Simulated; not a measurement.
# Dielectric response of CdF2 (111) films, part 2 of 2

How well do thin fluorite CdF2 (111) films screen a perpendicular field?

Plane-wave DFT, PBEsol, built-in PAW.

So far. Step 14 (Relaxing in the field, 9 atoms, units 3, field -0.05 …): The dipole is -0.0302 e·Å, and the gap on the mesh 3.177 eV. Step 15 (Response with the atoms relaxed, 9 atoms, units 3): The induced dipole is that of a conductor 8.70 Å thick.

## (16) Relaxing the slab, 15 atoms, units 5

This step: plane-wave DFT, PBEsol, built-in PAW.

System of this step: CdF2 (111), 5 units. The cell holds 15 atoms: 10 F and 5 Cd. Its edges and angles: a = 3.811 Å, b = 3.811 Å, c = 32.004 Å, α = 90.0°, β = 90.0°, γ = 120.0°. It derives from CdF2 (fluorite CdF2). Vacuum lies along c.

Contents of input.yaml:

```yaml
crystal:
  lattice:
    - [3.81130555, 0.0, 0.0]
    - [-1.90565278, 3.30068743, 0.0]
    - [0.0, 0.0, 32.0036307792]
  atoms:
    - { symbol: F, position: [0.66666667, 0.33333333, 0.2812180925] }
    - { symbol: Cd, position: [0.33333333, 0.66666667, 0.3055271933] }
    - { symbol: F, position: [0.0, 0.0, 0.3298362941] }
    - { symbol: F, position: [0.33333333, 0.66666667, 0.3784544958] }
    - { symbol: Cd, position: [0.0, 0.0, 0.4027635967] }
    - { symbol: F, position: [0.66666667, 0.33333333, 0.4270726975] }
    - { symbol: F, position: [0.0, 0.0, 0.4756908992] }
    - { symbol: Cd, position: [0.66666667, 0.33333333, 0.5] }
    - { symbol: F, position: [0.33333333, 0.66666667, 0.5243091008] }
    - { symbol: F, position: [0.66666667, 0.33333333, 0.5729273025] }
    - { symbol: Cd, position: [0.33333333, 0.66666667, 0.5972364033] }
    - { symbol: F, position: [0.0, 0.0, 0.6215455042] }
    - { symbol: F, position: [0.33333333, 0.66666667, 0.6701637059] }
    - { symbol: Cd, position: [0.0, 0.0, 0.6944728067] }
    - { symbol: F, position: [0.66666667, 0.33333333, 0.7187819075] }
kpoints:
  mp_grid: { grid: [12, 12, 1] }
hamiltonian:
  xc: pbesol
scf:
  occupations: { method: fixed }
  convergence: { dr2_threshold: 1.0e-09 }
efield:
  axis: 3
  dipole_correction: true
  ramp_position: 0.97
  ramp_width: 0.06
relax:
  f_tol: 0.003
  max_steps: 100
output:
  eigenvalues: true
  dos: { projected: true, e_range: [-7, 7] }
  write_potential: true
  write_density: true
  volumetric_format: npy
checkpoint:
  write: rel5.run
  compress: false
  write_wavefunctions: false
```

Run with:

```console
dft run input.yaml --threads 4 --pin off --max-ram 12288MiB --backend cpu --events-out ev --progress --plain --runs-dir out
```

The job ended after 1.7 min (4 threads of Arm Neoverse V1, shared host; peak memory 1.4 GiB; 6.8 min of CPU time).

Step by step:

```csv
step,energy less that of the first step (eV),largest force component (eV/Å)
1,0.0000,0.0565
2,-0.0006,0.0080
3,-0.0006,0.0039
4,-0.0006,0.0007
```

The run keeps the 6 symmetry operations that it works with, so distortions that break them were not tested.

The atoms that moved most (Å):

```csv
atom,dx,dy,dz,length
Cd2,0.000,0.000,0.016,0.016
Cd14,0.000,0.000,-0.016,0.016
F12,0.000,0.000,-0.012,0.012
F4,0.000,0.000,0.012,0.012
F1,0.000,0.000,0.011,0.011
F15,0.000,0.000,-0.011,0.011
F3,0.000,0.000,0.010,0.010
F13,0.000,0.000,-0.010,0.010
```

Running mean over 3.112 Å of the planar mean; the ramp of the sawtooth is left out. The electron's electrostatic potential energy less the highest filled level by z:

| z (Å) | electron's electrostatic potential energy less the highest filled level (eV) |
| --- | --- |
| 4 | 8.24 |
| 5 | 8.24 |
| 6 | 8.23 |
| 7 | 7.93 |
| 8 | 5.03 |
| 9 | 1.65 |
| 10 | 0.341 |
| 11 | 0.287 |
| 12 | 0.272 |
| 13 | 0.289 |
| 14 | 0.265 |
| 15 | 0.267 |
| 16 | 0.292 |
| 17 | 0.267 |
| 18 | 0.265 |
| 19 | 0.289 |
| 20 | 0.272 |
| 21 | 0.287 |
| 22 | 0.340 |
| 23 | 1.64 |
| 24 | 5.02 |
| 25 | 7.92 |
| 26 | 8.23 |
| 27 | 8.24 |
| 28 | 8.24 |

The relaxation took 4 steps and lowered the energy by 6.3e-4 eV; the largest force on the free atoms ends at 6.8e-4 eV/Å.

The gap is 3.08 eV, with the valence edge 8.24 eV and the conduction edge 5.16 eV under the upper vacuum level.

## (17) Atoms held, 15 atoms, units 5, field 0.1 V/Å

Contents of input.yaml:

```yaml
crystal:
  lattice:
    - [3.8113055512, 2.9e-09, 0.0]
    - [-1.9056527781, 3.3006874275, 0.0]
    - [0.0, 0.0, 32.0036307792]
  atoms:
    - { symbol: F, position: [0.6666666667, 0.3333333333, 0.2815463433] }
    - { symbol: Cd, position: [0.3333333333, 0.6666666667, 0.306033093] }
    - { symbol: F, position: [0.0, 0.0, 0.3301433542] }
    - { symbol: F, position: [0.3333333333, 0.6666666667, 0.3788289227] }
    - { symbol: Cd, position: [0.0, 0.0, 0.4030163272] }
    - { symbol: F, position: [0.6666666667, 0.3333333333, 0.4272363482] }
    - { symbol: F, position: [0.0, 0.0, 0.4757810489] }
    - { symbol: Cd, position: [0.6666666667, 0.3333333333, 0.4999999999] }
    - { symbol: F, position: [0.3333333333, 0.6666666667, 0.5242189509] }
    - { symbol: F, position: [0.6666666667, 0.3333333333, 0.5727636517] }
    - { symbol: Cd, position: [0.3333333333, 0.6666666667, 0.5969836727] }
    - { symbol: F, position: [0.0, 0.0, 0.6211710771] }
    - { symbol: F, position: [0.3333333333, 0.6666666667, 0.6698566459] }
    - { symbol: Cd, position: [0.0, 0.0, 0.6939669072] }
    - { symbol: F, position: [0.6666666667, 0.3333333333, 0.7184536572] }
kpoints:
  mp_grid: { grid: [12, 12, 1] }
hamiltonian:
  xc: pbesol
scf:
  occupations: { method: fixed }
  convergence: { dr2_threshold: 1.0e-10 }
efield:
  axis: 3
  dipole_correction: true
  ramp_position: 0.9483
  ramp_width: 0.1034
  amplitude: 0.1
output:
  write_potential: true
  write_density: true
  volumetric_format: npy
```

It took 38 s on 4 threads; peak memory 1.5 GiB.

The dipole is 0.0715 e·Å, and the gap on the mesh 2.863 eV.

## (18) Single point, 15 atoms, units 5, field -0.1 V/Å

input.yaml: that of step 17 with these lines changed.

```diff
@@ -33,3 +33,3 @@
   ramp_width: 0.1034
-  amplitude: 0.1
+  amplitude: -0.1
 output:
```

Wall time 38 s (4 threads); peak memory 1.5 GiB.

The dipole is -0.0715 e·Å, and the gap on the mesh 2.863 eV.

## (19) Response with the atoms held, 15 atoms, units 5

This step: plane-wave DFT, PBEsol, built-in PAW; response to a field along the normal, atoms held.

Local field over the applied field, running mean. From the potentials at -0.1 and 0.1 V/Å; running mean over 3.112 Å, taken twice. The local field over applied field by z:

z (Å), local field over applied field and a bar from the least value:
```
        5      0.996 ##############################
        6      0.966 #############################
        7      0.872 ########################
        8      0.709 #################
        9      0.527 #########
       10      0.400 ###
       11      0.348 
       12      0.341 
       13      0.343 
       14      0.343 
       15      0.343 
       16      0.343 
       17      0.343 
       18      0.343 
       19      0.343 
       20      0.341 
       21      0.348 
       22      0.400 ###
       23      0.526 ########
       24      0.708 #################
       25      0.872 ########################
       26      0.966 #############################
       27      0.996 ##############################
```

The induced dipole is that of a conductor 10.28 Å thick.

## (20) Relaxing in the field, 15 atoms, units 5, field 0.05 V/Å

This step: plane-wave DFT, PBEsol, built-in PAW.

input.yaml: that of step 18 with these lines changed.

```diff
@@ -31,5 +31,8 @@
   dipole_correction: true
-  ramp_position: 0.9483
-  ramp_width: 0.1034
-  amplitude: -0.1
+  ramp_position: 0.97
+  ramp_width: 0.06
+  amplitude: 0.05
+relax:
+  f_tol: 0.0006
+  max_steps: 70
 output:
```

Elapsed: 70 s, on 4 threads; peak memory 1.3 GiB.

The relaxation took 3 steps and lowered the energy by 3.4e-4 eV; the largest force on the free atoms ends at 2.2e-4 eV/Å.

The dipole is 0.0493 e·Å, and the gap on the mesh 3.075 eV.

## (21) Relaxing in the field, 15 atoms, units 5, field -0.05 V/Å

input.yaml: that of step 20 with these lines changed.

```diff
@@ -33,3 +33,3 @@
   ramp_width: 0.06
-  amplitude: 0.05
+  amplitude: -0.05
 relax:
```

The job ended after 69 s (4 threads; peak memory 1.3 GiB).

The relaxation took 3 steps and lowered the energy by 3.4e-4 eV; the largest force on the free atoms ends at 2.2e-4 eV/Å.

The dipole is -0.0493 e·Å, and the gap on the mesh 3.075 eV.

## (22) Response with the atoms relaxed, 15 atoms, units 5

This step: plane-wave DFT, PBEsol, built-in PAW; response to a field along the normal, atoms relaxed.

Local field over the applied field, running mean. From the potentials at -0.05 and 0.05 V/Å; running mean over 3.112 Å, taken twice. The local field over applied field by z:

```
z (Å)  local field over applied field
  4.5                           0.998
  5.0                           0.994
  5.5                           0.968
  6.0                           0.942
  6.5                           0.920
  7.0                           0.837
  7.5                           0.707
  8.0                           0.573
  8.5                           0.457
  9.0                           0.353
  9.5                           0.213
 10.0                           0.126
 10.5                           0.106
 11.0                           0.102
 11.5                          0.0955
 12.0                          0.0849
 12.5                          0.0968
 13.0                           0.112
 13.5                           0.113
 14.0                           0.114
 14.5                           0.114
 15.0                           0.114
 15.5                           0.114
 16.0                           0.114
 16.5                           0.114
 17.0                           0.114
 17.5                           0.114
 18.0                           0.114
 18.5                           0.113
 19.0                           0.112
 19.5                          0.0969
 20.0                          0.0849
 20.5                          0.0954
 21.0                           0.102
 21.5                           0.106
 22.0                           0.125
 22.5                           0.212
 23.0                           0.352
 23.5                           0.457
 24.0                           0.572
 24.5                           0.706
 25.0                           0.836
 25.5                           0.919
 26.0                           0.942
 26.5                           0.968
 27.0                           0.994
 27.5                           0.998
```

The induced dipole is that of a conductor 14.19 Å thick.

## (23) Electronic ε from the series

This step: plane-wave DFT, PBEsol, built-in PAW; permittivity from the thickness series, atoms held.

Each added layer adds t(1 − 1/ε) to the dipole term, so the slope against thickness gives ε without a choice of where the film ends.

This step gave:

```yaml
slope: 0.6566
intercept_of_the_fit: 1.102 Å
eps_of_the_interior: 2.912
```

Table of equivalent conductor thickness by distance between the outer atoms:

```csv
distance between the outer atoms (Å),equivalent conductor thickness (Å)
4.67,4.17
7.78,6.21
13.98,10.3
```

By hand, from the thinnest and the thickest film: slope = (10.283 − 4.170) / (13.983 − 4.672) = 0.657, so ε = 1/(1 − 0.657) = 2.91.

## (24) Static ε from the series

This step: plane-wave DFT, PBEsol, built-in PAW; permittivity from the thickness series, atoms relaxed.

The same fit for the relaxed films. The nearer its slope lies to 1, the more ε hangs on small errors.

This step gave:

| Quantity | Value |
| --- | --- |
| slope | 0.8854 |
| intercept of the fit | 1.813 Å |
| ε of the interior | 8.729 |

Table of equivalent conductor thickness by distance between the outer atoms:

| distance between the outer atoms (Å) | equivalent conductor thickness (Å) |
| --- | --- |
| 4.67 | 5.95 |
| 7.78 | 8.7 |
| 13.98 | 14.2 |

By hand, from the thinnest and the thickest film: slope = (14.192 − 5.948) / (13.982 − 4.672) = 0.885, so ε = 1/(1 − 0.885) = 8.73. One nm of such a film has the capacitance of 3.9/8.73 = 0.45 nm of SiO₂ (its equivalent oxide thickness).

## (25) A changed input

This step: plane-wave DFT, PBEsol, built-in PAW.

System of this step: CdF2 (111), 2 units. The cell holds 6 atoms: 4 F and 2 Cd. Cell: a = 3.811 Å, b = 3.811 Å, c = 22.668 Å, α = 90.0°, β = 90.0°, γ = 120.0°. It derives from CdF2 (fluorite CdF2). Vacuum lies along c.

An input spoilt on purpose, to show how the run answers: it repeats the earlier run at 0.1 V/Å, 2 units with scf.n_extra_bands to 0 and scf.occupations from method: fixed to method: fermi_dirac, width: 0.3, and scf.max_iter set to 100.

Contents of input.yaml:

```yaml
crystal:
  lattice:
    - [3.8113055512, 2.9e-09, 0.0]
    - [-1.9056527781, 3.3006874275, 0.0]
    - [0.0, 0.0, 22.6678769264]
  atoms:
    - { symbol: F, position: [0.6666666667, 0.3333333333, 0.3969572216] }
    - { symbol: Cd, position: [0.3333333333, 0.6666666667, 0.4315371259] }
    - { symbol: F, position: [0.0, 0.0, 0.4655337464] }
    - { symbol: F, position: [0.3333333333, 0.6666666667, 0.5344662556] }
    - { symbol: Cd, position: [0.0, 0.0, 0.5684628731] }
    - { symbol: F, position: [0.6666666667, 0.3333333333, 0.6030427774] }
kpoints:
  mp_grid: { grid: [12, 12, 1] }
hamiltonian:
  xc: pbesol
scf:
  occupations: { method: fermi_dirac, width: 0.3 }
  convergence: { dr2_threshold: 1.0e-10 }
  n_extra_bands: 0
  max_iter: 100
efield:
  axis: 3
  dipole_correction: true
  ramp_position: 0.9276
  ramp_width: 0.1449
  amplitude: 0.1
output:
  write_potential: true
  write_density: true
  volumetric_format: npy
```

The job ended after 0.11 s (4 threads; peak memory 0.078 GiB).

The program refused the input before any cycle.

The program's message: “Error: inconsistent input (scf.n_extra_bands, scf.occupations.method): n_bands = 34 leaves no empty band above the 34 bands per channel that the deck's 68 electrons occupy, and the occupations search …”

The fault put into the input: too few bands.

## (26) A changed input: scf.n_extra_bands = 32

Another changed input: it repeats the earlier run at 0.1 V/Å, 2 units with scf.n_extra_bands to 32.

input.yaml: that of step 25 with these lines changed.

```diff
@@ -17,6 +17,5 @@
 scf:
-  occupations: { method: fermi_dirac, width: 0.3 }
+  occupations: { method: fixed }
   convergence: { dr2_threshold: 1.0e-10 }
-  n_extra_bands: 0
-  max_iter: 100
+  n_extra_bands: 32
 efield:
```

Elapsed: 11 s, on 4 threads; peak memory 0.86 GiB; 44 s of CPU time.

Numbers from this step:

- gap on the k-mesh: 3.230 eV
- dipole along the normal: 0.02899 e·Å

```csv
quantity,this run,earlier run,difference
dipole along the normal (e·Å),0.02899,0.02899,-8.7e-7
gap on the k-mesh (eV),3.230,3.230,5.0e-6
```

Nothing in the table moves by 0.01 in its unit (for the dipole 0.5 % and 5e-5 e·Å). The run took 12 SCF cycles against 13.

## (27) Summary of results

```yaml
electronic_eps_from_the_thickness_series: 2.91
static_eps_from_the_thickness_series: 8.73
local_electronic_eps_middle_of_5_units: 2.91
```

In words: The films give an electronic ε of 2.91 and a static ε of 8.73. The slope of the series and the field inside the thickest film give 2.91 and 2.91, in agreement. Ions raise ε from 2.91 to 8.73. The in-plane lattice constants are held at typed bulk values. Semilocal functionals tend to overestimate the electronic ε a little.

[Logs are printed without paths, hosts, clocks, repeated set-up lines and the standing remarks that a program may print on its own settings, such as how far it seeks lower states.]

[Hosts, paths, dates, database ids (printed as entryN), source tags and the programs' standing remarks are cut or masked in the printed files.]

[Maps of the electrostatic potential energy from the program leave out the sawtooth potential of an applied field or a dipole correction, so their vacuum need not be flat; planar profiles and work functions include it.]
